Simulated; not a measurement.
# CH3 on W(110), longbridge start, 2x2 cell: photoemission fingerprints, part 3 of 4

Wanted: core-level shifts and unfolded surface bands for CH3 on W(110), longbridge start, 2x2 cell. Spin–orbit coupling is left out of the bands throughout.

DFT, PBE, plane-wave PAW, scalar-relativistic; PAW set soft_1.

So far, work function, upper face (eV): step 2 (the clean face) 4.85; step 3 (relaxation) 3.68.

## 4. Layer-resolved bands, DOS and potential (continued)

From the Fermi level. The planar mean, electrostatic potential by z:

| z (Å) | planar mean, electrostatic potential (eV) |
| --- | --- |
| 0.0 | 4.08 |
| 0.5 | 4.35 |
| 1.0 | 4.61 |
| 1.5 | 4.87 |
| 2.0 | 4.92 |
| 2.5 | 4.92 |
| 3.0 | 4.92 |
| 3.5 | 4.91 |
| 4.0 | 4.90 |
| 4.5 | 4.87 |
| 5.0 | 4.74 |
| 5.5 | 4.33 |
| 6.0 | 2.93 |
| 6.5 | -1.58 |
| 7.0 | -12.9 |
| 7.5 | -18.1 |
| 8.0 | -13.1 |
| 8.5 | -3.29 |
| 9.0 | -7.72 |
| 9.5 | -17.4 |
| 10.0 | -17.3 |
| 10.5 | -7.44 |
| 11.0 | -3.17 |
| 11.5 | -13.1 |
| 12.0 | -18.6 |
| 12.5 | -13.5 |
| 13.0 | -3.71 |
| 13.5 | -8.48 |
| 14.0 | -17.3 |
| 14.5 | -16.6 |
| 15.0 | -6.28 |
| 15.5 | -0.261 |
| 16.0 | -0.454 |
| 16.5 | 0.501 |
| 17.0 | 3.02 |
| 17.5 | 3.55 |
| 18.0 | 3.66 |
| 18.5 | 3.68 |
| 19.0 | 3.68 |
| 19.5 | 3.68 |
| 20.0 | 3.68 |
| 20.5 | 3.68 |
| 21.0 | 3.68 |
| 21.5 | 3.68 |
| 22.0 | 3.68 |
| 22.5 | 3.72 |
| 23.0 | 3.98 |

Shapes are the site's partial DOS without matrix elements, which overweights lines from ligand s bands. Table of intensity by emission energy less the core level's binding energy, zero at the Fermi level; read off at these points; values in % of the unpolarised maximum:

| emission energy less the core level's binding energy (eV) | C K | C K, E along x | C K, E along y | C K, E along z | W L-beta5 |
| --- | --- | --- | --- | --- | --- |
| -16.00 | 0.295 | 0.296 | 0.305 | 0.284 | 5.01 |
| -15.50 | 0.358 | 0.334 | 0.349 | 0.390 | 5.42 |
| -15.00 | 0.470 | 0.379 | 0.411 | 0.620 | 5.88 |
| -14.50 | 0.693 | 0.434 | 0.505 | 1.14 | 6.39 |
| -14.00 | 0.887 | 0.502 | 0.603 | 1.56 | 6.97 |
| -13.50 | 0.768 | 0.587 | 0.644 | 1.07 | 7.62 |
| -13.00 | 0.697 | 0.696 | 0.714 | 0.681 | 8.37 |
| -12.50 | 0.743 | 0.838 | 0.837 | 0.553 | 9.23 |
| -12.00 | 0.860 | 1.03 | 1.01 | 0.538 | 10.2 |
| -11.50 | 1.05 | 1.29 | 1.26 | 0.578 | 11.4 |
| -11.00 | 1.32 | 1.68 | 1.62 | 0.661 | 12.8 |
| -10.50 | 1.74 | 2.26 | 2.17 | 0.795 | 14.5 |
| -10.00 | 2.43 | 3.22 | 3.05 | 1.01 | 16.5 |
| -9.50 | 3.66 | 4.96 | 4.63 | 1.38 | 18.9 |
| -9.00 | 6.20 | 8.65 | 7.85 | 2.10 | 21.9 |
| -8.50 | 12.6 | 18.5 | 16.1 | 3.28 | 25.5 |
| -8.00 | 35.1 | 54.6 | 44.9 | 5.74 | 29.8 |
| -7.50 | 92.5 | 138 | 128 | 11.5 | 35.0 |
| -7.42 | 98.2 | 143 | 140 | 12.5 | 35.9 |
| -7.32 | 99.2 | 139 | 145 | 13.5 | 37.1 |
| -7.00 | 68.6 | 84.2 | 105 | 16.7 | 41.2 |
| -6.50 | 32.3 | 29.1 | 35.9 | 31.7 | 48.4 |
| -6.00 | 30.6 | 15.3 | 18.0 | 58.6 | 56.4 |
| -5.50 | 31.9 | 10.5 | 12.6 | 72.5 | 64.9 |
| -5.00 | 23.2 | 7.81 | 9.01 | 52.7 | 73.6 |
| -4.50 | 16.8 | 7.59 | 8.09 | 34.9 | 81.9 |
| -4.00 | 16.3 | 5.66 | 6.70 | 36.7 | 89.3 |
| -3.50 | 15.1 | 3.51 | 5.47 | 36.2 | 95.2 |
| -3.00 | 10.2 | 3.35 | 3.49 | 23.7 | 98.9 |
| -2.50 | 9.66 | 3.43 | 3.01 | 22.5 | 99.9 |
| -2.00 | 10.2 | 3.20 | 2.56 | 25.0 | 97.8 |
| -1.50 | 7.95 | 3.33 | 2.38 | 18.1 | 92.7 |
| -1.00 | 5.00 | 2.24 | 1.88 | 10.9 | 85.1 |
| -0.50 | 4.44 | 1.93 | 2.19 | 9.19 | 75.8 |
| 0.00 | 3.46 | 1.21 | 1.74 | 6.88 | 65.8 |
| 0.50 | 0.661 | 0.448 | 0.477 | 1.04 | 55.9 |
| 1.00 | 0.482 | 0.367 | 0.383 | 0.693 | 47.0 |

Sums over each group's atoms; left-over states aren't shared out by site. Site centres, by row:

| group | element | shell | occupied states | centre of occupied part (eV) | centre up to the window's top (eV) |
| --- | --- | --- | --- | --- | --- |
| adsorbate | H | 1s | 2.394 | -8.64 | -8.326 |
| adsorbate | C | 2s | 1.138 | -13.08 | -12.83 |
| adsorbate | C | 2p | 3.58 | -6.165 | -5.99 |
| layer 1 | W | 6s | 3.647 | -4.554 | -4.266 |
| layer 1 | W | 5d | 19.47 | -2.675 | -2.113 |
| layer 2 | W | 6s | 3.455 | -5.426 | -5.166 |
| layer 2 | W | 5d | 19.54 | -3.179 | -2.644 |
| layer 3 | W | 6s | 3.484 | -5.404 | -5.126 |
| layer 3 | W | 5d | 19.54 | -3.158 | -2.604 |
| other layers | W | 6s | 3.975 | -3.922 | -3.574 |
| other layers | W | 5d | 19.36 | -2.342 | -1.771 |

Window up to 1.2 eV. Shell moments, by row:

| element | shell | occupied states an atom | centre of occupied part (eV) | rms width of occupied part (eV) | centre up to the window's top (eV) | rms width up to the window's top (eV) |
| --- | --- | --- | --- | --- | --- | --- |
| H | 1s | 0.7979 | -8.64 | 3.94 | -8.326 | 4.219 |
| C | 2s | 1.138 | -13.08 | 3.216 | -12.83 | 3.676 |
| C | 2p | 3.58 | -6.165 | 1.89 | -5.99 | 2.153 |
| W | 6s | 0.91 | -4.792 | 2.413 | -4.487 | 2.654 |
| W | 6p* | 0.2109 | -2.506 | 2.051 | -1.729 | 2.222 |
| W | 5d | 4.869 | -2.84 | 1.585 | -2.275 | 1.948 |

Recipe: projected DOS times atomic cross section and asymmetry factor (unpolarised light, 60° from the beam), occupied states only, Fermi edge at 20 K, a Lorentzian width of 0.2 eV growing by 0.08 eV per eV of binding energy, and a resolution of 0.15 eV. Each atom is damped by exp[−depth/(λ cos θ)], θ = 0° from the normal, λ from the universal curve. Curves are cut 10 eV under the photon energy, above any shell that the free atom's threshold puts out of reach, or at the lower edge of the window: 11.2 eV at 21.2 eV, 16.1 eV at 60 eV, 16.1 eV at 1486.7 eV and 16.1 eV at 5414.7 eV. A star in tables and legends marks shells that hold the states left over by the projection (2.2 % of the filled ones), a stand-in for orbitals that the files don't project on. Matrix elements of the solid and inelastic losses aren't modelled, nor non-dipole terms, which matter above 3 keV.

Share of each shell in the spectrum's area (%), by photon energy:

| shell | 21.2 eV | 60 eV | 1486.7 eV | 5414.7 eV |
| --- | --- | --- | --- | --- |
| C 2s | 0.0 | 2.7 | 0.4 | 0.2 |
| C 2p | 3.8 | 7.2 | 0.0 | 0.0 |
| W 6s | 0.1 | 0.4 | 3.1 | 7.3 |
| W 5d | 94.7 | 88.3 | 96.2 | 92.0 |

Regions along c: top from 13.1 to 20.5 Å, middle from 10.1 to 13.1 Å, bottom from 3.5 to 10.1 Å.

The largest force component on a free atom is 0.030 eV/Å, a little over the usual target of 0.03 eV/Å. At the Fermi level the DOS is 12.03 states/eV a cell, and on the broadened curves W 5d holds 81 % of the total there.

## 5. Before relaxation

The unrelaxed cell shows how much of the result comes from relaxation.

Input file input.yaml:

```yaml
crystal:
  lattice:
    - [6.34, 0.0, 0.0]
    - [3.17, 4.4830569927, 0.0]
    - [0.0, 0.0, 23.1845854891]
  atoms:
    - { symbol: H, position: [0.41407803, 0.0, 0.676509205] }
    - { symbol: H, position: [0.070322814, 0.198525248, 0.676509205] }
    - { symbol: H, position: [0.26925429, 0.801474752, 0.676509205] }
    - { symbol: C, position: [0.250553643, 0.0, 0.660981646] }
    - { symbol: W, position: [0.0, 0.0, 0.61353633] }
    - { symbol: W, position: [0.5, 0.0, 0.61353633] }
    - { symbol: W, position: [0.0, 0.5, 0.61353633] }
    - { symbol: W, position: [0.5, 0.5, 0.61353633] }
    - { symbol: W, position: [0.75, 0.5, 0.516854485] }
    - { symbol: W, position: [0.25, 0.5, 0.516854485] }
    - { symbol: W, position: [0.75, 0.0, 0.516854485] }
    - { symbol: W, position: [0.25, 0.0, 0.516854485] }
    - { symbol: W, position: [0.0, 0.0, 0.42017264] }
    - { symbol: W, position: [0.5, 0.0, 0.42017264] }
    - { symbol: W, position: [0.0, 0.5, 0.42017264] }
    - { symbol: W, position: [0.5, 0.5, 0.42017264] }
    - { symbol: W, position: [0.75, 0.5, 0.323490795] }
    - { symbol: W, position: [0.25, 0.5, 0.323490795] }
    - { symbol: W, position: [0.75, 0.0, 0.323490795] }
    - { symbol: W, position: [0.25, 0.0, 0.323490795] }
kpoints:
  mp_grid: { grid: [8, 8, 1] }
scf:
  occupations: { method: fermi_dirac, width: 0.05 }
  n_extra_bands: 18
hamiltonian:
  xc: pbe
  pseudopotentials: { kind: paw, paw: { folder: soft_1 } }
output:
  forces: true
  write_potential: true
  volumetric_format: []
  dos:
    projected:
      site_lists:
        adsorbate: [0, 1, 2, 3]
        layer_1: [4, 5, 6, 7]
        layer_2: [8, 9, 10, 11]
        layer_3: [12, 13, 14, 15]
        other_layers: [16, 17, 18, 19]
    de: 0.05
    e_range: [-30, 12]
    method: { smearing: { sigma: 0.15, scheme: gaussian } }
  eigenstates:
    kpoints:
      - [0.0, 0.0, 0.0]
      - [-0.125, 0.0, 0.0]
      - [-0.25, 0.0, 0.0]
      - [-0.375, 0.0, 0.0]
      - [0.5, 0.0, 0.0]
      - [0.375, 0.0, 0.0]
      # [... 26 more points ...]
      - [-0.14285714, 0.14285714, 0.0]
      - [-0.07142857, 0.07142857, 0.0]
    e_range: [-8.0, 4.0]
    unfold:
      supercell_matrix: [[2, 0, 0], [0, 2, 0], [0, 0, 1]]
      layers:
        axis: 3
        edges: [0.150962, 0.434804, 0.434904, 0.565094, 0.565194, 0.849036]
efield:
  axis: 3
  dipole_correction: true
```

Run with:

```console
dft run input.yaml --threads 8 --pin off --max-ram 40960MiB --backend cuda --events-out ev --progress --plain --runs-dir out
```

Numbers of over 12 decimals in the logs are rounded to 6 here.

What it wrote:

```text
[...]
Crystal: 20 atoms, lattice volume = 658.966 Å³
Basis set: ecut = 420 eV, 12865 PW (Γ), exchange–correlation on 90×80×320 points (8 copies of the dense FFT grid, shifted against one another)
Bands: 134, of which v1, the nominal top of the filled ones, is band 116 counted from 1 (115 counted from 0)
Symmetry: 1 space group operations
[...]
k-points: 34 of 64 (time reversal used)
[...]
SCF iter   1: F=—  HF=-166467.215505 eV  |F-HF|=—  |Δ(HF+E_count)|=         —  Δρ=5.17e-2  dr2=5.25e1  ethr=3.10e-3  p=-0.000 e·Å  D=-8.73e-7 V/Å  ΔV_dip=0.00 eV  dr2_dipole=2.93e0  V_vac-E_F(+/−)=7.01/7.01 eV  ⟨swp⟩=8.4  Hψ=22701  notcnv=0
[...]
SCF iter   6: F=—  HF=-166458.684978 eV  |F-HF|=—  |Δ(HF+E_count)|=   2.86e-3  Δρ=2.72e-4  dr2=9.72e-4  ethr=5.32e-6  p=0.189 e·Å  D=5.19e-2 V/Å  ΔV_dip=-1.20 eV  dr2_dipole=1.84e-4  V_vac-E_F(+/−)=3.78/4.98 eV  ⟨swp⟩=3.2  Hψ=8490  notcnv=0  defer=83
[...]
SCF 1 converged in 11 iterations: F = -166458.684691 eV  dr2 = 8.00e-8
[...]
SCF converged after 11 iterations
[...]
```

The job ended after 7.5 s (1 × NVIDIA GB200 with 8 threads of Arm Neoverse V2, shared host; peak memory 3.3 GiB; 26 s of CPU time).

This step gave:

```
free energy                                    : -166458.6847 eV
energy at zero smearing                        : -166458.6337 eV
smearing term TS                               : 0.1019 eV
Fermi energy                                   : 6.321 eV
share of occupied states in no projected shell : 0.0223 of the occupied states in the window
DOS at the Fermi level                         : 12.55 states/eV/cell
work function, upper face                      : 3.761 eV
work function, lower face                      : 4.956 eV
```

A(k,E), total over k along the path and E. Zero: Fermi level.

Ten even steps from '_' (0.09 eV⁻¹) to '@' (4.81 eV⁻¹), each cell a mean:
```
::::==++++==--++::++++++==::::==++++--==**++====------::----
::....==::::==++==**++++++::..::--::----++**++==--::::::----
::::..--::::--==##**++--::--....--::------**++====::::----::
..::....==------##++==::..::::__::==------++::::--==::----..
..::....--==--==****--::....::__..--====++::....--==++--....
..::::..====++####%%--......::....====++**::....++..::::....
--::----==**%%@@@@==::::::--::----==##%%##**==++--::::--::--
----==****##**##@@::..::----====****####%%%%**++::::--====--
..::++%%##++====++++::::::..--######====++####==------==--..
::--++##++--------====::..::==****==------++##**==++**++==::
++**##++------::::::------++**##++--------==****++======++++
##**==::------..__::::..--##**----------....::==++++********
--::..........____::::--::--::..........__..::--==****++----
::::::..________..------::::::::..________..----**%%##====::
====----..______::--==--====----::________::::==**==--==--==
::::..::::____..::::====::::::..--..____..::..==::..__--::..
::::....::....::..::::++++::::....--....--..::..______..--::
++==--::..--::::....::--==++==::....----::..::..________::==
....::......::........__....::........::......____________..
____........__......__________::....____......______________
______::..::::......__________..::..::::......______________
______..........::______________............________________
```
Columns: k along the path (Å⁻¹) from 0 to 6.15 (not evenly spaced); rows upwards: E (eV) from -7.7 to 1.40.

Peaks of A(k,E) at the labelled points: for each region the eleven nearest the zero at most, each over 6 % of that point's highest, less those above the energy where the solved bands run out; weight and spread sum the levels within three half widths or 0.3 eV, so near peaks share levels. Peaks of the spectral function, the first 40 of 153 rows:

| point | weight on | E (eV) | A (1/eV) | weight near the peak | rms spread of levels (eV) |
| --- | --- | --- | --- | --- | --- |
| (½,0) | total | -5.84 | 3.158 | 2.033 | 0.08 |
| (½,0) | total | -4.66 | 2.949 | 1.834 | 0.065 |
| (½,0) | total | -3.38 | 3.588 | 3.892 | 0.245 |
| (½,0) | total | -2.34 | 1.087 | 0.722 | 0.349 |
| (½,0) | total | -1.44 | 2.28 | 2.018 | 0.234 |
| (½,0) | total | 0.18 | 1.272 | 1.502 | 0.295 |
| (½,0) | total | 0.68 | 1.781 | 1.925 | 0.345 |
| (½,0) | top | -7.22 | 0.088 | 0.036 | 0 |
| (½,0) | top | -5.86 | 0.382 | 0.246 | 0.138 |
| (½,0) | top | -4.66 | 0.915 | 0.608 | 0.078 |
| (½,0) | top | -3.46 | 0.932 | 0.934 | 0.25 |
| (½,0) | top | -2.34 | 0.363 | 0.248 | 0.33 |
| (½,0) | top | -1.46 | 0.553 | 0.528 | 0.277 |
| (½,0) | top | 0.16 | 0.647 | 0.64 | 0.307 |
| (½,0) | top | 0.6 | 0.499 | 0.604 | 0.31 |
| (½,0) | middle | -5.84 | 1.673 | 1.091 | 0.063 |
| (½,0) | middle | -4.64 | 0.581 | 0.327 | 0.07 |
| (½,0) | middle | -3.44 | 1.432 | 1.315 | 0.222 |
| (½,0) | middle | -2.34 | 0.289 | 0.164 | 0.338 |
| (½,0) | middle | -1.42 | 0.876 | 0.762 | 0.21 |
| (½,0) | middle | 0.18 | 0.26 | 0.237 | 0.268 |
| (½,0) | middle | 0.68 | 0.326 | 0.341 | 0.364 |
| (½,0) | bottom | -5.82 | 1.112 | 0.694 | 0.073 |
| (½,0) | bottom | -4.66 | 1.451 | 0.897 | 0.051 |
| (½,0) | bottom | -3.12 | 1.645 | 1.568 | 0.193 |
| (½,0) | bottom | -2.36 | 0.437 | 0.552 | 0.288 |
| (½,0) | bottom | -1.44 | 0.853 | 0.728 | 0.222 |
| (½,0) | bottom | 0.68 | 0.967 | 0.889 | 0.267 |
| Γ | total | -7.22 | 1.381 | 0.733 | 0 |
| Γ | total | -6.1 | 2.145 | 1.545 | 0.137 |
| Γ | total | -3.4 | 1.893 | 2.136 | 0.321 |
| Γ | total | -2.8 | 1.958 | 1.922 | 0.349 |
| Γ | total | -2.1 | 2.358 | 2.6 | 0.291 |
| Γ | total | -1.44 | 4.85 | 4.051 | 0.193 |
| Γ | total | -0.8 | 2.505 | 3.26 | 0.356 |
| Γ | total | -0.38 | 1.901 | 2.213 | 0.309 |
| Γ | total | 0.6 | 2.227 | 1.712 | 0.173 |
| Γ | top | -7.24 | 0.29 | 0.556 | 0.256 |
| Γ | top | -5.98 | 0.462 | 0.384 | 0.202 |
| Γ | top | -4.64 | 0.096 | 0.026 | 0.077 |

This run's widths, added to any smearing of the DOS itself: Gaussian 0.15 eV, Lorentzian 0.1 eV plus 0.03 an eV of depth. Intensity against binding energy, zero at the Fermi level; values in % of the maximum within 13 eV:

| binding energy (eV) | 21.2 eV | 40.8 eV | 1486.7 eV | 2150 eV | 5414.7 eV |
| --- | --- | --- | --- | --- | --- |
| -1 | 1.16 | 1.28 | 1.13 | 1.13 | 1.16 |
| 0 | 29.0 | 34.2 | 27.0 | 26.9 | 27.2 |
| 1 | 47.1 | 51.6 | 47.0 | 47.4 | 49.1 |
| 2 | 92.0 | 98.7 | 89.6 | 89.4 | 89.9 |
| 3 | 99.8 | 99.2 | 99.9 | 99.9 | 99.9 |
| 4 | 46.6 | 43.3 | 48.8 | 49.2 | 50.5 |
| 5 | 38.3 | 32.9 | 42.1 | 42.6 | 45.0 |
| 6 | 16.4 | 15.7 | 18.3 | 18.7 | 21.1 |
| 7 | 15.8 | 29.9 | 8.70 | 8.56 | 9.41 |
| 8 | 3.59 | 6.66 | 2.45 | 2.51 | 3.29 |
| 9 | 1.76 | 3.39 | 1.07 | 1.11 | 1.49 |
| 10 | 11.2 | 24.8 | 2.47 | 2.32 | 2.18 |
| 11 | 6.26 | 13.8 | 1.45 | 1.36 | 1.28 |
| 12 | - | 2.05 | 0.351 | 0.338 | 0.336 |
| 13 | - | 0.983 | 0.228 | 0.219 | 0.218 |
| 14 | - | 0.806 | 0.202 | 0.189 | 0.183 |
| 15 | - | 1.27 | 0.278 | 0.246 | 0.220 |
| 16 | - | 7.96 | 1.45 | 1.19 | 0.955 |
| 17 | - | 6.17 | 1.13 | 0.926 | 0.746 |
| 18 | - | 0.997 | 0.214 | 0.185 | 0.161 |

The planar mean, electrostatic potential oscillates, so the rows of the table below give means over windows of 1 Å about each position, cut where the curve ends. Its maxima inside the range that stand out by 2 % of the span (Å: eV): 1.2: 4.96, 8.5: -2.79, 10.9: -2.85, 13.0: -2.85. Its minima: 7.5: -18.1, 9.7: -18.7, 12.0: -18.7, 14.2: -18.5.

From the Fermi level. Planar mean, electrostatic potential against z; means over each step:

| z (Å) | planar mean, electrostatic potential (eV) |
| --- | --- |
| 0 | 4.49 |
| 1 | 4.84 |
| 2 | 4.96 |
| 3 | 4.95 |
| 4 | 4.94 |
| 5 | 4.73 |
| 6 | 2.45 |
| 7 | -11.7 |
| 8 | -12.0 |
| 9 | -8.71 |
| 10 | -15.5 |
| 11 | -6.32 |
| 12 | -16.8 |
| 13 | -6.00 |
| 14 | -15.7 |
| 15 | -9.59 |
| 16 | 0.373 |
| 17 | 3.56 |
| 18 | 3.75 |
| 19 | 3.76 |
| 20 | 3.76 |
| 21 | 3.76 |
| 22 | 3.82 |
| 23 | 4.14 |

Spectra as before, but with a recipe of its own (widths, and in some runs the light), which changes peak heights and what is resolved: Gaussian 0.15 eV, Lorentzian 0.1 eV plus 0.03 times the binding energy, unpolarised light, analyser at 45°, emission 75° from the normal, Fermi edge at 300 K; some photon energies differ too.

Levels are drawn here with a half width of 0.2 eV, so heights of A(k,E) don't compare between steps with other widths.

Side by side:

| quantity | this run | base run | difference |
| --- | --- | --- | --- |
| work function, upper face (eV) | 3.7612 | 3.6846 | 0.0766 |
| work function, lower face (eV) | 4.9562 | 4.9175 | 0.0387 |
| DOS at the Fermi level (states/eV/cell) | 12.546 | 12.026 | 0.520 |

One result that differs is the work function, upper face, 3.76 eV against 3.68 eV.

(Continued in part 4 of 4.)

[Logs are printed without paths, hosts, clocks, repeated set-up lines and the standing remarks that a program may print on its own settings, such as how far it seeks lower states.]

[Hosts, paths, dates, database ids (printed as entryN), source tags and the programs' standing remarks are cut or masked in the printed files.]

[Maps of the electrostatic potential energy from the program leave out the sawtooth potential of an applied field or a dipole correction, so their vacuum need not be flat; work functions include it.]
